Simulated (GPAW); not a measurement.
Entries from a set of simulations; values are calculated unless marked as measured.

```json
{"subject": "disilanedithiol between two Au chains: transmission at several levels", "lattice_ang": [[12.1922, 0.0, 0.0], [0.0, 10.5325, 0.0], [0.0, 0.0, 32.7795]], "atoms": [["Au", 0.5, 0.5, 0.0397], ["Au", 0.5, 0.5, 0.119], ["Au", 0.5, 0.5, 0.1983], ["Au", 0.5, 0.5, 0.2776], ["Au", 0.5, 0.5, 0.3569], ["S", 0.4093, 0.4843, 0.42], ["H", 0.5343, 0.3086, 0.4726], ["Si", 0.48, 0.434, 0.4778], ["H", 0.5667, 0.5293, 0.4868], ["H", 0.2666, 0.3304, 0.5214], ["Si", 0.3509, 0.4295, 0.5292], ["H", 0.2953, 0.5546, 0.5331], ["S", 0.4253, 0.3895, 0.5873], ["Au", 0.5, 0.5, 0.6431], ["Au", 0.5, 0.5, 0.7224], ["Au", 0.5, 0.5, 0.8017], ["Au", 0.5, 0.5, 0.881], ["Au", 0.5, 0.5, 0.9603]], "method": "GPAW LCAO, PAW setups; Landauer transmission from Green's functions with principal layers (ASE), zero bias (and 1 further level or step)", "program": "GPAW 26.7.0", "settings_of_one_run": "DZP basis, PBE, grid spacing 0.2 Å, smearing width 0.1 eV, energies (-2, 2, 0.05) eV, broadening 0.0001 eV, 1×1×3 SCF mesh, 15 k-points along the leads, period 7.8 Å, temperature 200 K, bias (0.1, 0.2, 0.5, 1, 1.5, 2) V", "cost": "5 runs, 4 min in all on 2 threads of Arm Neoverse V1, shared host (the runs of this entry)", "notes": "The geometry was built from estimated bond lengths and not relaxed, so the numbers describe this model structure. Spin-orbit coupling is left out, which matters for the heavy atoms here. Semilocal functionals put molecular levels too near the Fermi level, so such conductances usually come out too high, and chain electrodes have a sharper density of states than real ones. The currents use the zero-bias T(E) throughout, which holds only while the bias is small against the distance to the nearest feature.", "results": {"conductance": "0.365 G₀", "transmission_at_the_fermi_level_mean_of_the_spins": "0.363"}}
```

[Logs are printed without paths, hosts, clocks, repeated set-up lines and the standing remarks that a program may print on its own settings, such as how far it seeks lower states.]

[Hosts, paths, dates, database ids (printed as entryN), source tags and the programs' standing remarks are cut or masked in the printed files.]
